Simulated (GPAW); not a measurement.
## NaCl (honeycomb monolayer): G0W0 on several meshes in GPAW

Wanted: mesh dependence and cost of G0W0 for NaCl (honeycomb monolayer).

Program: GPAW 26.7.0. Level of theory: LDA and many-body steps on it, plane waves. Results are calculated unless marked as measured.

## (1) The structure

The cell holds 2 atoms: 1 Na and 1 Cl. Cell: a = 4.414 Å, b = 4.414 Å, c = 11.400 Å, α = 90.0°, β = 90.0°, γ = 120.0°. Vacuum lies along c.

Coordinates:

```
Na Cl
1.0
     4.41384    0.00000    0.00000
    -2.20692    3.82250    0.00000
     0.00000    0.00000   11.40000
Na Cl
1 1
Direct
  0.33333 0.66667 0.49984
  0.66667 0.33333 0.50013
```

The structure was relaxed with LDA. The runs that relaxed it are not among those shown.

## (2) Empty states on the mesh, 6×6×1 mesh, 322 bands

This step: GPAW 26.7.0; DFT, LDA, plane waves, PAW.

The sums over transitions need many empty states on a uniform mesh; this step solves for them.

File run.py:

```python
import json
import numpy as np
from gpaw.mpi import world
from gpaw import GPAW

calc = GPAW('gs.gpw').fixed_density(kpts={'size': (6, 6, 1), 'gamma': True},
    parallel={'domain': 1, 'band': 1},
    txt='nscf.txt')
calc.diagonalize_full_hamiltonian(nbands=322)
calc.write('full.gpw', mode='all')
res = {}
kpts = calc.get_ibz_k_points()
res['kpts'] = kpts
res['eigenvalues'] = [calc.get_eigenvalues(kpt=k) for k in range(len(kpts))]
res['n_electrons'] = calc.get_number_of_electrons()

if world.rank == 0:
    with open('result.json', 'w') as f:
        json.dump(res, f, default=lambda x: x.tolist())
```

Command:

```console
mpirun -n 4 gpaw python run.py
```

Numbers of over 12 decimals in the logs are rounded to 6 here.

The log of the run:

```text
Diagonalizing LCAO Hamiltonian
Converting LCAO to pw mode
convergence criteria:
- Maximum integral of absolute [eigenst]ate change: 4e-08 eV^2 / valence electron
maximum number of iterations: 100

SCF iterations
|iter     |     time |      energy | eigst |  dens |
|iter:   1|  |             | +0.86 |       |
|iter:   2|  |             | +0.13 |       |
|iter:   3|  |             | -1.47 |       |
[...]
|iter:   7|  |             | -5.79 |       |
|iter:   8|  |             | -6.62 |       |
|iter:   9|  |             | -7.55c|       |
SCF steps: 9
  __  _  _
 | _ |_)|_||  |
 |__||  | ||/\| - 26.7.0

Input parameters:
  mode=PW(ecut=450.000000),
  convergence={'density': 1e-06, 'bands': -3},
  gpts=array([24, 24, 56]),
  kpts=MonkhorstPack(size=(6, 6, 1), gamma=True),
  maxiter=100,
  nbands=14,
  occupations=Occupations(name='fermi-dirac', width=0.001, fixmagmom=False),
  parallel={'domain': 1, 'band': 1},
  xc=XC(name='LDA')
Matrix size: 4185x4185
# Writing to full.gpw (mode='all')
  [... matrices ...]

timing:  # [seconds]
  Total: 105.231  # ━━━━━━━━━━━━━━━━━━━━━━━━━━━━━━━━━━━━━━━━━━━━━━━━━━━━━━━━━
```

It took 1.8 min on 4 MPI ranks of Arm Neoverse V2, shared host; peak memory 5.5 GiB.

Numbers from this step:

| Item | Value |
| --- | --- |
| gap | 5.092 eV |
| k of the valence top | 0.3333, 0.3333, 0 |
| k of the conduction bottom | 0, 0, 0 |
| least direct gap | 5.263 eV |
| k points computed | 7 |
| lowest point of the top converged band, above the valence top | 83.3948 eV |

On this mesh the gap is 5.092 eV.

## (3) 6×6×1

Now the one-shot GW correction: screening in the RPA, then the self-energy of the levels asked for.

This step: G0W0 on LDA, plane waves, PAW.

File run.py:

```python
import json
import numpy as np
from gpaw.mpi import world
from gpaw.response.g0w0 import G0W0

gw = G0W0('full.gpw',
    filename='gw',
    kpts=[0, 4],
    bands=(5, 9),
    ecut=24,
    nbands=51,
    truncation='2D',
    integrate_gamma='sphere',
    q0_correction=True,
    frequencies={'type': 'nonlinear', 'domega0': 0.15, 'omega2': 15.0},
    eta=0.1,
    nblocksmax=True)
gw.calculate()
res = {mode: {k: v for k, v in r.items() if k != 'sigma_eskwn'}
       for mode, r in gw.all_results.items()}

if world.rank == 0:
    with open('result.json', 'w') as f:
        json.dump(res, f, default=lambda x: x.tolist())
```

Command:

```console
mpirun -n 4 gpaw python run.py
```

The log of the run:

```text
Using integrator: PointIntegrator
NonLinearFrequencyDescriptor(from 0.000 to 47.511 eV, 138 points)
Nonperiodic BCs:  [False False  True]
Using integrator: PointIntegrator
NonLinearFrequencyDescriptor(from 0.000 to 47.511 eV, 138 points)
Nonperiodic BCs:  [False False  True]
Applying analytical 2D correction to W:
    Evaluating Gamma point contribution to W on a 17x17x1 grid
  ___  _ _ _
 |   || | | |
 | | || | | |
 |__ ||_____|
 |___|

BZ k-points: Symmetries present (total): 6

  [... matrices ...]
36 k-points: 6 x 6 x 1 Monkhorst-Pack grid + [1/12,1/12,0.000000]
7 k-points in the irreducible part of the Brillouin zone
       k-points in crystal coordinates                weights
   0:     0.00000000    0.00000000    0.00000000          1/36
   1:     0.16666667    0.00000000    0.00000000          6/36
   2:     0.33333333   -0.16666667    0.00000000          6/36
   3:     0.33333333    0.00000000    0.00000000          6/36
   4:     0.33333333    0.33333333    0.00000000          2/36
   5:     0.50000000    0.33333333    0.00000000         12/36
   6:     0.50000000    0.50000000    0.00000000          3/36

Distributing spins, k-points and bands (1 x 2 x 4) over 1 process
Number of blocks: 4

Quasi particle states:
k-points (IBZ indices): [0, 4]
Band range: (5, 9)
  [... matrices ...]
Computational parameters:
Plane wave cut-off: 24 eV
Number of bands: 51
Coulomb cutoff: 2D
Broadening: 0.1 eV

fxc modes: GW
Kernel: RPA
Using full-frequency real axis integration
Summing all q:

Calculating screened Coulomb potential
2D Coulomb truncation
NonLinearFrequencyDescriptor(from 0.000 to 47.511 eV, 138 points)
Removing empty qpoint cache files...

Calculating chi0 body with:
    Ground state adapter containing:
    Number of spins: 1
    Number of kpoints: 36
    Number of irreducible kpoints: 7
    Number of completely occupied states: 7
    Number of partially occupied states: 7
    Occupied states memory: 3.4453125 M / cpu

    Linear response parametrization:
    q_c: [1.3877787807814457e-17, 1.3877787807814457e-17, 0.0]
    Number of frequency points: 138
    Planewave cutoff: 24.0
    Number of bands: 51
    Number of planewaves: 51
    Broadening (eta): 0.1
    comm.size: 4
    kncomm.size: 1
    blockcomm.size: 4

    Memory estimate of potentially large arrays:
        chi0_wGG: 1.369240 M / cpu
Integrating chi0 body.

Symmetries of q_c:
    Direct symmetries (Uq -> q): 6
    Indirect symmetries (TUq -> q): 6
In total 12 allowed symmetries.

  [... matrices ...]
7 groups of equivalent kpoints. 80.555556% reduction.

Integral kind: spectral function
Integrating chi0 head and wings.

Symmetries of q_c:
    Direct symmetries (Uq -> q): 6
    Indirect symmetries (TUq -> q): 6
In total 12 allowed symmetries.

  [... matrices ...]
7 groups of equivalent kpoints. 80.555556% reduction.

Integral kind: spectral function wings

Calculating chi0 body with:
    Ground state adapter containing:
    Number of spins: 1
    Number of kpoints: 36
    Number of irreducible kpoints: 7
    Number of completely occupied states: 7
    Number of partially occupied states: 7
[... the further q-points ...]

Results:
f:      Occupation numbers
eps:     KS-eigenvalues [eV]
vxc:     KS vxc [eV]
exx:     Exact exchange [eV]
sigma:   Self-energies [eV]
dsigma:  Self-energy derivatives
Z:       Renormalization factors
qp:      QP-energies [eV]

k-point 0 (0): (0.000, 0.000, 0.000)                GW
band       f     eps     vxc     exx   sigma  dsigma       Z      qp
                                                                   GW
   5   1.000  -5.773 -16.357 -20.739   1.718  -0.174   0.852  -8.041
   6   1.000  -5.773 -16.357 -20.739   1.718  -0.174   0.852  -8.041
   7   0.000  -0.510  -5.567  -2.412  -1.253  -0.089   0.918   1.236
   8   0.000   1.313  -3.818  -1.741  -0.788  -0.072   0.933   2.515

k-point 1 (4): (0.333, 0.333, 0.000)                GW
band       f     eps     vxc     exx   sigma  dsigma       Z      qp
                                                                   GW
   5   1.000  -6.257 -15.381 -19.916   1.644  -0.178   0.849  -8.711
   6   1.000  -5.602 -15.584 -20.103   1.677  -0.157   0.865  -8.060
   7   0.000   2.789  -4.967  -1.780  -1.183  -0.093   0.915   4.621
   8   0.000   2.793  -6.556  -2.953  -1.305  -0.116   0.896   4.854
```

It took 16 s on 4 MPI ranks; peak memory 1.1 GiB; 62 s of CPU time.

Numbers from this step:

```yaml
g0w0_gap_on_the_points_computed: 9.277 eV
least_direct_g0w0_gap_on_the_computed_points: 9.277 eV
z_at_the_valence_top: 0.8516
z_at_the_conduction_bottom: 0.9183
starting_gap_on_the_mesh: 5.092 eV
k_of_the_valence_top: 0, 0, 0
k_of_the_conduction_bottom: 0, 0, 0
```

The gap on the mesh goes from 5.09 eV to 9.28 eV, a correction of +4.18 eV.

## (4) Empty states on the mesh, 9×9×1 mesh, 61 bands

This step: DFT, LDA, plane waves, PAW.

File run.py:

```python
import json
import numpy as np
from gpaw.mpi import world
from gpaw import GPAW

calc = GPAW('gs.gpw').fixed_density(kpts={'size': (9, 9, 1), 'gamma': True},
    nbands=71,
    convergence={'bands': 61},
    txt='nscf.txt')
calc.write('full.gpw', mode='all')
res = {}
kpts = calc.get_ibz_k_points()
res['kpts'] = kpts
res['eigenvalues'] = [calc.get_eigenvalues(kpt=k) for k in range(len(kpts))]
res['n_electrons'] = calc.get_number_of_electrons()

if world.rank == 0:
    with open('result.json', 'w') as f:
        json.dump(res, f, default=lambda x: x.tolist())
```

Command:

```console
mpirun -n 4 gpaw python run.py
```

The log of the run:

```text
Diagonalizing LCAO Hamiltonian
Converting LCAO to pw mode
convergence criteria:
- Maximum integral of absolute [eigenst]ate change: 4e-08 eV^2 / valence electron
maximum number of iterations: 100

SCF iterations
|iter     |     time |      energy | eigst |  dens |
|iter:   1|  |             | +3.96 |       |
|iter:   2|  |             | +2.56 |       |
|iter:   3|  |             | +1.38 |       |
[...]
|iter:  11|  |             | -6.65 |       |
|iter:  12|  |             | -7.38 |       |
|iter:  13|  |             | -7.61c|       |
SCF steps: 13
  __  _  _
 | _ |_)|_||  |
 |__||  | ||/\| - 26.7.0

Input parameters:
  mode=PW(ecut=450.000000),
  convergence={'bands': 61},
  gpts=array([24, 24, 56]),
  kpts=MonkhorstPack(size=(9, 9, 1), gamma=True),
  maxiter=100,
  nbands=71,
  occupations=Occupations(name='fermi-dirac', width=0.001, fixmagmom=False),
  parallel={},
  xc=XC(name='LDA')
# Writing to full.gpw (mode='all')
  [... matrices ...]

timing:  # [seconds]
  Total: 0.032  # ━━━━━━━━━━━━━━━━━━━━━━━━━━━━━━━━━━━━━━━━━━━━━━━━━━━━━━━━━━━
```

Wall time 16 s (4 MPI ranks); peak memory 0.86 GiB; 64 s of CPU time.

This step gave:

| Quantity | Value |
| --- | --- |
| gap | 5.092 eV |
| k of the valence top | 0.3333, 0.3333, 0 |
| k of the conduction bottom | 0, 0, 0 |
| least direct gap | 5.263 eV |
| k points computed | 12 |
| lowest point of the top converged band, above the valence top | 28.21 eV |

On this mesh the gap is 5.092 eV.

## (5) 9×9×1

This step: G0W0 on LDA, plane waves, PAW.

File run.py:

```python
import json
import numpy as np
from gpaw.mpi import world
from gpaw.response.g0w0 import G0W0

gw = G0W0('full.gpw',
    filename='gw',
    kpts=[0, 6],
    bands=(5, 9),
    ecut=24,
    nbands=51,
    truncation='2D',
    integrate_gamma='sphere',
    q0_correction=True,
    frequencies={'type': 'nonlinear', 'domega0': 0.15, 'omega2': 15.0},
    eta=0.1,
    nblocksmax=True)
gw.calculate()
res = {mode: {k: v for k, v in r.items() if k != 'sigma_eskwn'}
       for mode, r in gw.all_results.items()}

if world.rank == 0:
    with open('result.json', 'w') as f:
        json.dump(res, f, default=lambda x: x.tolist())
```

Command:

```console
mpirun -n 4 gpaw python run.py
```

The log of the run:

```text
Using integrator: PointIntegrator
NonLinearFrequencyDescriptor(from 0.000 to 47.511 eV, 138 points)
Nonperiodic BCs:  [False False  True]
Using integrator: PointIntegrator
NonLinearFrequencyDescriptor(from 0.000 to 47.511 eV, 138 points)
Nonperiodic BCs:  [False False  True]
Applying analytical 2D correction to W:
    Evaluating Gamma point contribution to W on a 11x11x1 grid
  ___  _ _ _
 |   || | | |
 | | || | | |
 |__ ||_____|
 |___|

BZ k-points: Symmetries present (total): 6

  [... matrices ...]
81 k-points: 9 x 9 x 1 Monkhorst-Pack grid
12 k-points in the irreducible part of the Brillouin zone
       k-points in crystal coordinates                weights
   0:     0.00000000    0.00000000    0.00000000          1/81
   1:     0.11111111    0.00000000    0.00000000          6/81
   2:     0.22222222   -0.11111111    0.00000000          6/81
[...]
9:     0.44444444    0.00000000    0.00000000          6/81
          ...
  11:     0.44444444    0.44444444    0.00000000          6/81

Distributing spins, k-points and bands (1 x 2 x 4) over 1 process
Number of blocks: 4

Quasi particle states:
k-points (IBZ indices): [0, 6]
Band range: (5, 9)
  [... matrices ...]
Computational parameters:
Plane wave cut-off: 24 eV
Number of bands: 51
Coulomb cutoff: 2D
Broadening: 0.1 eV

fxc modes: GW
Kernel: RPA
Using full-frequency real axis integration
Summing all q:

Calculating screened Coulomb potential
2D Coulomb truncation
NonLinearFrequencyDescriptor(from 0.000 to 47.511 eV, 138 points)
Removing empty qpoint cache files...

Calculating chi0 body with:
    Ground state adapter containing:
    Number of spins: 1
    Number of kpoints: 81
    Number of irreducible kpoints: 12
    Number of completely occupied states: 7
[...]
q_c: [0.0, 0.0, 0.0]
    Number of frequency points: 138
    Planewave cutoff: 24.0
    Number of bands: 51
    Number of planewaves: 51
    Broadening (eta): 0.1
    comm.size: 4
    kncomm.size: 1
    blockcomm.size: 4

    Memory estimate of potentially large arrays:
        chi0_wGG: 1.369240 M / cpu
Integrating chi0 body.

Symmetries of q_c:
    Direct symmetries (Uq -> q): 6
    Indirect symmetries (TUq -> q): 6
In total 12 allowed symmetries.

  [... matrices ...]
12 groups of equivalent kpoints. 85.185185% reduction.

Integral kind: spectral function
Integrating chi0 head and wings.

Symmetries of q_c:
    Direct symmetries (Uq -> q): 6
    Indirect symmetries (TUq -> q): 6
In total 12 allowed symmetries.

  [... matrices ...]
12 groups of equivalent kpoints. 85.185185% reduction.

Integral kind: spectral function wings

Calculating chi0 body with:
    Ground state adapter containing:
    Number of spins: 1
    Number of kpoints: 81
    Number of irreducible kpoints: 12
    Number of completely occupied states: 7
    Number of partially occupied states: 7
    Occupied states memory: 3.4453125 M / cpu

[... the further q-points ...]

Results:
f:      Occupation numbers
eps:     KS-eigenvalues [eV]
vxc:     KS vxc [eV]
exx:     Exact exchange [eV]
sigma:   Self-energies [eV]
dsigma:  Self-energy derivatives
Z:       Renormalization factors
qp:      QP-energies [eV]

k-point 0 (0): (0.000, 0.000, 0.000)                GW
band       f     eps     vxc     exx   sigma  dsigma       Z      qp
                                                                   GW
   5   1.000  -5.773 -16.357 -20.739   1.719  -0.172   0.853  -8.044
   6   1.000  -5.773 -16.357 -20.739   1.719  -0.172   0.853  -8.044
   7   0.000  -0.510  -5.567  -2.413  -1.245  -0.085   0.922   1.250
[...]
k-point 1 (6): (0.333, 0.333, 0.000)                GW
band       f     eps     vxc     exx   sigma  dsigma       Z      qp
                                                                   GW
[...]
7   0.000   2.789  -4.967  -1.780  -1.174  -0.091   0.917   4.634
   8   0.000   2.793  -6.556  -2.953  -1.302  -0.110   0.901   4.867
```

It took 39 s on 4 MPI ranks; peak memory 1.7 GiB.

This step gave:

```
G0W0 gap on the points computed              : 9.293 eV
least direct G0W0 gap on the computed points : 9.293 eV
Z at the valence top                         : 0.8585
Z at the conduction bottom                   : 0.9219
starting gap on the mesh                     : 5.092 eV
k of the valence top                         : 0.3333, 0.3333, 0
k of the conduction bottom                   : 0, 0, 0
```

Against G0W0 in GPAW (6×6×1 mesh, 51 bands, screening to 24 eV, full frequency, Hilbert transform), the gap moves by +0.016 eV.

## (6) The runs together

Times are wall times on 4 MPI ranks of Arm Neoverse V2, shared host, good to a factor of about two.

```csv
run,mesh,bands,screening cutoff (eV),DFT gap (eV),gap on the mesh (eV),direct (eV),time
6×6×1,6×6×1,51,24,5.092,9.277,9.277,16 s
9×9×1,9×9×1,51,24,5.092,9.293,9.293,39 s
```

## (7) Results

- 6×6×1: 9.277 eV
- 9×9×1: 9.293 eV
- known limits: not at the basis limit

**Reading.** 9×9×1: +0.016 eV against 6×6×1. Bands and cutoff are finite, so the gap is not at the basis limit. The miss can reach some tenths of an eV and take either sign; the mesh is an error of its own. These stock PAW sets were not made for GW. In the G0W0 runs levels were corrected at 2 k points alone, so a gap called «on the mesh» is the least over those, and an edge elsewhere would be missed. Mesh or cutoff lie under what a gap needs, so these runs test behaviour and cost; their gaps are not to be quoted.

[Paths, hosts, dates, memory and timing lines, banners, echoed tables and standing remarks are left out of the program output.]

[Logs are printed without paths, hosts, clocks, repeated set-up lines and the standing remarks that a program may print on its own settings, such as how far it seeks lower states.]

[Runs of the session that timed out or met a known fault of the program may be left out.]

[Hosts, paths, dates, database ids (printed as entryN), source tags and the programs' standing remarks are cut or masked in the printed files.]
